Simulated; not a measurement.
# How settings change the result for liquid Al2O3 at 3000 K (175 atoms), part 3 of 3

One fixed geometry of liquid Al2O3 at 3000 K (175 atoms) is solved on a ladder of settings. A setting counts as converged where the r.m.s. difference of forces stays under 1 % of the r.m.s. force.

Kohn-Sham DFT, PBE, PAW (set soft_2), plane waves.

The cell: 70 Al and 105 O. The starting topology of bonds comes from the classical model. Only the Γ point is sampled, in a cell whose shortest periodic width is 13 Å.

So far. Step 4 (Functional PBEsol): Forces differ from the reference by 58 meV/Å r.m.s., 1.9 % of their size; the pressure by -3.3 GPa and the gap by -0.036 eV. Step 5 (Support functions medium): Forces differ from the reference by 1.1 meV/Å r.m.s., 0.035 % of their size, well within a tolerance of 1 %; the energy by -4.3 meV/atom. It took 4.3 min and 16 cycles; the reference's time can't be set against it, since the two runs asked for unlike analyses.

## 6. Dispersion D3(BJ)

Semilocal functionals miss long-range dispersion, so a term for it is added. Such a term doesn't depend on the density, so the levels stay.

This step: Kohn-Sham DFT, PBE+D3(BJ), PAW (set soft_2), plane waves.

Contents of input.yaml:

```yaml
crystal:
  lattice:
    - [12.8697, 0.0, 0.0]
    - [0.0, 12.8697, 0.0]
    - [0.0, 0.0, 12.8697]
  atoms:
    [... the 175 atom lines of step 2 ...]
kpoints:
  mp_grid: { grid: [1, 1, 1] }
hamiltonian:
  xc: pbe
  dispersion: d3bj
scf:
  occupations: { method: fermi_dirac, width: 0.025 }
output:
  forces: true
  stress: true
  populations: true
  dos:
    method: { smearing: { sigma: 0.08 } }
    de: 0.1
    projected: { site_lists: { Al: [Al], O: [O] } }
  eigenvalues: true
```

Command:

```
> dft run input.yaml --threads 4 --pin off --max-ram 8192MiB --backend cpu --events-out ev --progress --plain --runs-dir out
```

Numbers of over 12 decimals in the logs are rounded to 6 here.

The log of the run:

```text
[...]
Crystal: 175 atoms, lattice volume = 2131.598 Å³
Basis set: ecut = 420 eV, 41851 PW (Γ), exchange–correlation on 180×180×180 points (8 copies of the dense FFT grid, shifted against one another)
Bands: 595, of which v1, the nominal top of the filled ones, is band 420 counted from 1 (419 counted from 0)
Symmetry: 1 space group operations
[...]
k-points: 1
[...]
SCF iter   1: F=—  HF=-97357.602551 eV  |F-HF|=—  |Δ(HF+E_count)|=         —  Δρ=4.33e-3  dr2=7.52e-1  ethr=1.77e-3  ⟨swp⟩=6.0  Hψ=2671  notcnv=0  defer=67
[...]
SCF iter  11: F=—  HF=-97357.450259 eV  |F-HF|=—  |Δ(HF+E_count)|=   6.16e-7  Δρ=3.94e-6  dr2=3.20e-7  ethr=8.78e-11  ⟨swp⟩=2.0  Hψ=841  notcnv=0  defer=170
SCF iter  12: F=-97357.450259 eV  HF=-97357.450259 eV  |F-HF|=1.56e-8  |Δ(HF+E_count)|=   9.06e-8  Δρ=1.10e-6  dr2=3.12e-8  ethr=1.19e-11  ⟨swp⟩=13.0  Hψ=3477  notcnv=0
SCF 1 converged in 12 iterations: F = -97357.450259 eV  dr2 = 3.12e-8
[...]
SCF converged after 12 iterations
Free energy (F): -97357.450259 eV
[...]
Internal energy: -97357.450259 eV  (E = F + TS)
E sigma→0 (E₀):  -97357.450259 eV
Entropy (-TS):   -0.000000 eV (-0.000 meV/atom)
Fermi energy:    5.436516 eV
[...]
Σ components = -97357.450259   (vs F -97357.450259, Δ=0.00e0)
--- Forces (eV/Å), atoms counted from 1 ---
  atom   1  Al     3.18271088     3.83229416    -3.21712757
  atom   2  Al    -1.52500044     0.09394101     7.37027925
  atom   3  Al     3.16010551     3.28345162    -3.65236952
  atom   4  Al     0.26409710    -0.55338726     1.35392030
[...]
atom 175  O     -5.44657235     5.59014601    -2.32095532
  max |Σ_I F_I| component: 1.07e-4 eV/Å
--- Stress (GPa, compression-positive) ---
        7.263893      -0.268684       0.739475
       -0.268679       4.702982      -1.429975
        0.739466      -1.429986       5.735847
  P = ⅓ Tr σ = 5.9009 GPa (59.009 kbar)
--- Band table (eV) ---
[...]
--- Löwdin populations: 175 sites ---
  site symbol       q [e]
     0     Al      1.6784
     1     Al      1.6327
     2     Al      1.7511
[...]
174      O      6.8901
  spilling = 0.009047 (of n_electrons = 840.000000)
```

Run time: 73 s. Hardware: 4 threads of Arm Neoverse V2, shared host; peak memory 3.2 GiB.

Forces differ from the reference by 9.7 meV/Å r.m.s., 0.31 % of their size; the pressure by -2.2 GPa.

## 7. All settings compared

Differences are against the plane-wave reference (Kohn-Sham DFT, PBE, PAW (set soft_2), plane waves), whose r.m.s. force component is 3.12 eV/Å. Energies are set beside the reference only for runs with its functional, potentials and electron count. Times are for 4 threads of Arm Neoverse V2, shared host. The reference's time includes grids, which some other runs skip.

```
                       run  Δ force, r.m.s. (meV/Å)  share of r.m.s. force (%)  Δ energy (meV/atom)  Δ pressure (GPa)  Δ gap (eV)  cycles     time  host memory (GiB)
                 reference                        -                          -                    -                 -           -      12     75 s                3.2
charge +1 (spin polarised)                     99.6                       3.19                    -                 -           -      35  4.2 min                5.5
         functional PBEsol                     57.8                       1.85                    -             -3.27     -0.0363      13     76 s                3.2
  support functions medium                     1.10                     0.0352                -4.33            2.0e-4      2.0e-4      16  4.3 min                4.6
         dispersion D3(BJ)                     9.67                      0.310                    -             -2.24           0      12     73 s                3.2
```

## 8. What the reference run shows

With the settings judged, the reference run is read for its physics.

Neighbours are counted within 2.49 Å (O-Al).

Length of the force by element and coordination:

```
element  coordination  atoms  mean length of the force (eV/Å)  spread  least  most
     Al           all     70                             5.42    3.02  0.347  15.6
     Al             3      8                             7.13    3.67   2.71  12.7
     Al             4     35                             5.27    2.82  0.347  15.6
     Al             5     23                             5.23    3.07   1.42  13.7
     Al             6      4                             4.46    1.36   2.43  6.19
      O           all    105                             4.04    2.59  0.290  13.9
      O             1      1                             11.0       0   11.0  11.0
      O             2     26                             4.58    3.03  0.290  11.2
      O             3     62                             3.82    2.22  0.930  13.9
      O             4     16                             3.57    2.53   1.29  9.71
```

Löwdin charges by element and coordination (they lack the spilled electrons, 0.043 e an atom on average):

```
element  coordination  atoms  mean charge (e)  spread   least    most
     Al           all     70             1.34  0.0516    1.24    1.49
     Al             3      8             1.42  0.0544    1.31    1.49
     Al             4     35             1.34  0.0444    1.24    1.44
     Al             5     23             1.33  0.0357    1.28    1.39
     Al             6      4             1.29  0.0447    1.24    1.35
      O           all    105           -0.824  0.0353  -0.900  -0.736
      O             1      1           -0.858       0  -0.858  -0.858
      O             2     26           -0.840  0.0316  -0.891  -0.736
      O             3     62           -0.823  0.0333  -0.900   -0.76
      O             4     16           -0.801   0.035  -0.899  -0.760
```

States in the cell by windows of 1 eV, zero at the Fermi level; the larger projections on atomic orbitals stand beside the total:

```
from (eV)  to (eV)  total   O p  Al p  Al s
      -10       -9    4.6   3.6   0.3   0.6
       -9       -8   20.4  15.6   1.7   2.4
       -8       -7   46.6  35.4   4.2   5.7
       -7       -6   65.5  51.1   7.1   5.2
       -6       -5   84.6  68.3  10.3   3.6
       -5       -4   96.8  81.9  10.0   2.2
       -4       -3  109.6  97.5   7.6   1.5
       -3       -2  103.6  95.4   4.6   0.9
       -2       -1   73.6  69.1   2.3   0.4
       -1        0   24.8  23.6   0.6   0.1
        0        1    2.6   0.5   0.6   1.1
        1        2    6.7   1.6   2.0   2.1
        2        3   13.9   2.9   4.8   4.1
        3        4   25.4   4.8   9.8   6.9
        4        5   38.0   6.6  17.0   8.6
```

Between -23 and -10 eV lie 210 more states.

The levels nearest the highest filled one (over half full), pooled over k-points and spins:

```
level less the highest filled one (eV)  occupation
                                -0.327           2
                                -0.273           2
                                -0.260           2
                                -0.118           2
                               -0.0099           2
                                     0           2
                                 0.832           0
                                  1.46           0
                                  1.85           0
                                  2.30           0
                                  2.32           0
                                  2.67           0
```

Valence density in the ac plane at fractional y = 0.013, with atoms of Al and O within 0.2 Å of it. It is the smooth field of the valence electrons, not physical close to the nuclei.

Ten steps, logarithmic in the rise over the least value, from '0' (0.0 e/Å³) to '9' (6.5 e/Å³), each cell a mean:
```
321111112211135775311123322233322233
322332100111112332111111234543211223
235775321122111011234322357874210012
247998532233211012456432357874200000
136887431122210012455421235543100000
123443332111100011223221122322100000
322123455421011232111333322333211123
864223565421134664323566533443322357
985212344321246876323577532333212479
763211222221235664212455421111112357
333343321111222332111222211110011223
124677532112211111221112355432111111
124687542223221124553113689853212222
323455321122211146775223689863223454
422222100011111135764322345532234666
321112211012332223443211111111123554
111124432135776422112333210001222222
000134442247998532213444310012333210
111223321135786433323343210012333211
455432222113443223221222110011221123
799742344432211122111233321011211135
899743478864223443212578742123332235
565422479974236886323699853234432223
332211356653247998422467642244432222
```
Columns run along a (12.9 Å), rows up along c (12.9 Å). Atoms in or near the plane, at fractional coordinates: Al at (0.90, 0.15), Al at (0.53, 0.73), Al at (0.26, 0.53), Al at (0.25, 0.79), O at (0.24, 0.07), O at (0.36, 0.26), O at (0.44, 0.02), O at (0.04, 0.11), O at (0.73, 0.45), O at (0.64, 0.06), O at (0.11, 0.84).

Electrostatic potential energy in the ac plane at fractional y = 0.013, with atoms of Al and O within 0.2 Å of it. With pseudopotentials it is smooth inside the atoms' cores, unlike the true potential.

Values in eV, 13 rows by 16 columns, each cell a mean:
```
 -9  -9   6  10  10  11   6   1  11   9   6   6   2  -2   6   5
 -1 -18  -5   4   4  10  10  10   8   8   8  -6 -15   8   9   7
  9 -11  -7  -7  -7   3  10   5  -3   2   7   2   0   8   9   9
  7   7   7  -4  -3   7  10  -2  -5  -6   4  -7  -7   3   3   7
-20   9   9   5   7  10  -4  -9   0  -1  -7   6   3  -2 -11 -19
  2   7   7  -4  -8   0   7   7   8   5   8  11   9   4   0   3
  6  -6 -13  -5  -8  -1   8   7  -3 -10  -4 -10  -1   3   6   8
  8   6   7   8   7   9   9   2 -18  -9  -1 -12  -9 -10  -1   1
  8   7  10  11  10   6   7   0  -8   0   9  11   7   2   6   5
  9  10   8  10   9 -24 -14  -6  -8  -1  10  11  10   8   6   8
  3   3  -3   5   9  -1  -7  -7   2   8  10   9   8  -4  -5  -3
-25 -14  -3 -11  -6   3  -6  -3   8   4  -9   7   8  -2  -7  -1
  4   4   8  -8  -7  10 -10 -20  10   1 -19   5   5   2   6   8
```
Columns run along a (12.9 Å; values clipped at the 3rd and 97th percentile), rows up along c (12.9 Å). Atoms in or near the plane, at fractional coordinates: Al at (0.90, 0.15), Al at (0.53, 0.73), Al at (0.26, 0.53), Al at (0.25, 0.79), O at (0.24, 0.07), O at (0.36, 0.26), O at (0.44, 0.02), O at (0.04, 0.11), O at (0.73, 0.45), O at (0.64, 0.06), O at (0.11, 0.84).

Mean Löwdin charges: Al +1.34, O -0.82 e (they miss 0.90 % of the electrons, so they add up to more than the cell's charge). The largest share in the top eV of filled states is O p (96 % of the projected weight), and in the lowest eV of empty states Al s (37 % of the projected weight).

## 9. Distances and neighbours

These statistics describe the geometry on which the runs were made.

Density 2.78 g/cm³, 12.18 Å³ an atom.

g(r), total and by pair (bins of 0.2 Å):

```
r (Å)  total   O-O  O-Al  Al-Al
 1.40   0.13  0.00  0.27   0.00
 1.60   1.36  0.00  2.83   0.00
 1.80   1.77  0.00  3.69   0.00
 2.00   1.11  0.00  2.31   0.00
 2.20   0.41  0.12  0.72   0.15
 2.40   0.58  0.94  0.45   0.18
 2.60   0.95  1.77  0.32   1.00
 2.80   1.33  2.46  0.47   1.36
 3.00   1.16  1.92  0.43   1.65
 3.20   1.05  1.25  0.64   1.81
 3.40   1.01  0.92  0.81   1.79
 3.60   0.89  0.68  1.05   0.86
 3.80   1.01  0.65  1.31   0.90
 4.00   0.96  0.61  1.25   0.91
 4.20   1.01  0.79  1.35   0.47
 4.40   1.05  0.74  1.35   0.82
 4.60   1.01  0.93  1.11   0.92
 4.80   1.03  0.97  1.09   0.96
 5.00   0.96  1.15  0.80   0.99
 5.20   1.07  1.39  0.81   1.15
 5.40   0.96  1.28  0.71   0.97
 5.60   1.00  1.15  0.86   1.13
 5.80   1.02  1.04  0.94   1.21
 6.00   0.97  0.84  1.04   1.08
 6.20   0.99  0.88  1.06   1.02
```

Bonds by pair of elements; cutoffs follow the first minimum of g(r), held within bounds set by covalent radii, and pairs that aren't listed don't count as bonded:

```
pair A-B  cutoff (Å)  bonds  mean length (Å)  spread (Å)  shortest (Å)  B about A  A about B
    O-Al        2.49    303             1.89       0.232          1.46       2.89       4.33
```

How many atoms have how many bonded neighbours:

```
element  mean  1   2   3   4   5  6
     Al  4.33  0   0   8  35  23  4
      O  2.89  1  26  62  16   0  0
```

Oxygen atoms by the number of network formers (Si, P, Ge, B, Al, As, Ga) bound to them:

```
network formers bound to O  O atoms  per cent
                         0        0         0
                         1        1         1
                         2       26      24.8
                         3       62        59
                         4       16      15.2
```

Network units: each former by its oxygen neighbours and how many of them bridge to another former:

```
former  O neighbours  bridging O  atoms
    Al             3           2      1
    Al             3           3      7
    Al             4           4     35
    Al             5           5     23
    Al             6           6      4
```

Rings of the network by King's shortest-path rule, up to 12 atoms, one path for each pair of neighbours; H, halogens, alkali and alkaline-earth atoms are left out, and the last column divides by all other atoms, bonded or not:

```
ring size (atoms)  rings  per network atom
                4     53             0.303
                6    101             0.577
                8    108             0.617
               10     55             0.314
               12     11             0.063
```

For some of the pairs, g(r) has its first main peak near 2.8 Å (O-O), 1.8 Å (O-Al) and 3.2 Å (Al-Al). Counting bonds as in the table, 50 % of Al atoms have 4 and 59 % of O atoms have 3 bonded neighbours. 25 % of the oxygens bridge two formers (Al) and 1 % are non-bridging; 59 % join three; 15 % join four. The commonest Al unit has 4 oxygens, 4 of them shared with other formers (35 of 70 atoms). Rings of 8 atoms are the most common (33 % of those counted); sizes run from 4 to 12, where the search stops.

The surroundings of O99, which has 2 bonded neighbours where the commonest count for O is 3, nearest first, numbered as they follow in the input and with coordinates relative to it.

```
atom      x      y      z  distance (Å)  bonds  Löwdin charge (e)     Fx     Fy  Fz (eV/Å)
 O99   0.00   0.00   0.00          0.00      2              -0.84   0.13  -2.16       0.00
Al59  -0.69   1.44   0.46          1.66      4               1.41   3.08   0.61       3.85
Al21   1.11  -1.10  -0.58          1.67      3               1.49  -2.95   0.61       0.29
O173   1.34   2.02  -0.33          2.45      3              -0.80   2.44  -0.99       0.08
O141  -2.20   1.51  -0.18          2.67      4              -0.81  -3.32  -0.80      -2.63
Al30   1.46  -1.17   1.94          2.70      3               1.39  -3.81  -0.92       2.30
O105   1.19  -2.35   0.64          2.71      3              -0.86   2.22   1.15      -0.63
Al19  -2.14   0.66  -1.87          2.92      4               1.36  -8.35   0.86       3.34
 O82  -0.96   0.88  -2.74          3.03      2              -0.87   8.93  -0.43      -6.82
O131   2.69  -0.17   1.47          3.07      2              -0.83   0.11   0.11       0.25
O140   2.47  -1.45  -1.31          3.14      3              -0.84   4.06  -0.43      -2.78
O174  -2.34   0.20   2.11          3.16      1              -0.86   6.90   1.20       8.42
O126  -0.32   2.52   1.90          3.17      3              -0.79   1.29  -4.66       1.65
O101  -0.11  -1.69   2.75          3.23      3              -0.76   3.58   0.70      -2.07
Al65  -3.11  -0.03   0.89          3.24      3               1.31  -8.69  -0.75      -7.19
```

The column of bonds counts only the pairs O-Al within 2.49 Å; other neighbours, such as metal atoms beside each other in a compound, aren't counted, and periodic images can show an atom twice.

## 10. Results

| Quantity | Value |
| --- | --- |
| free energy per atom | -556.1631 eV/atom |
| pressure | 8.141 GPa |
| r.m.s. force component | 3.121 eV/Å |
| gap (highest filled to lowest empty level) | 0.8319 eV |
| wall time of the 5 DFT runs | 12 min |

What this shows: No finished run tests a higher cutoff or a denser k-mesh on its own, so convergence there is open. Of the numerical variants, support functions medium (0.035 %) stays within 1 % of the reference. Among the changes of functional, dispersion, potentials or spin set against this reference, functional PBEsol moves the forces most, by 58 meV/Å r.m.s. (1.9 %). At 175 atoms the run with support functions medium takes roughly 3.4 times the time of plane waves (whose run also made extra analyses, so the like-for-like ratio is larger), in 16 SCF cycles against 12. In energy the support functions at preset levels lie below plane waves at 420 eV. Their grid holds more waves than that cutoff, so part of the difference is likely the reference's own basis error.

In the run with charge +1 (spin polarised): the moment of 0.95 μB falls short of a whole electron because smearing spreads the odd electron over both spins. In the reference run: filled and empty levels are parted by 0.832 eV (at Γ alone); a semilocal functional tends to put such gaps too low. In a disordered cell it changes from sample to sample and from frame to frame. Counting bonds as in the table, 50 % of Al atoms have 4 and 59 % of O atoms have 3 bonded neighbours. 25 % of the oxygens bridge two formers (Al) and 1 % are non-bridging; 59 % join three; 15 % join four.

Caveats: In the spin-polarised runs the search for a state of lower energy was switched off. The force components of 3.1 eV/Å r.m.s. hold both thermal displacement and the mismatch between the potential that made the cell and DFT. The pressure of 8.1 GPa is that of one thermal frame, in which the classical model's bond lengths enter as well as the volume, without the kinetic term. Charged cells carry a uniform neutralising background, with no correction for images.

[Logs are printed without paths, hosts, clocks, repeated set-up lines and the standing remarks that a program may print on its own settings, such as how far it seeks lower states.]

[Hosts, paths, dates, database ids (printed as entryN), source tags and the programs' standing remarks are cut or masked in the printed files.]
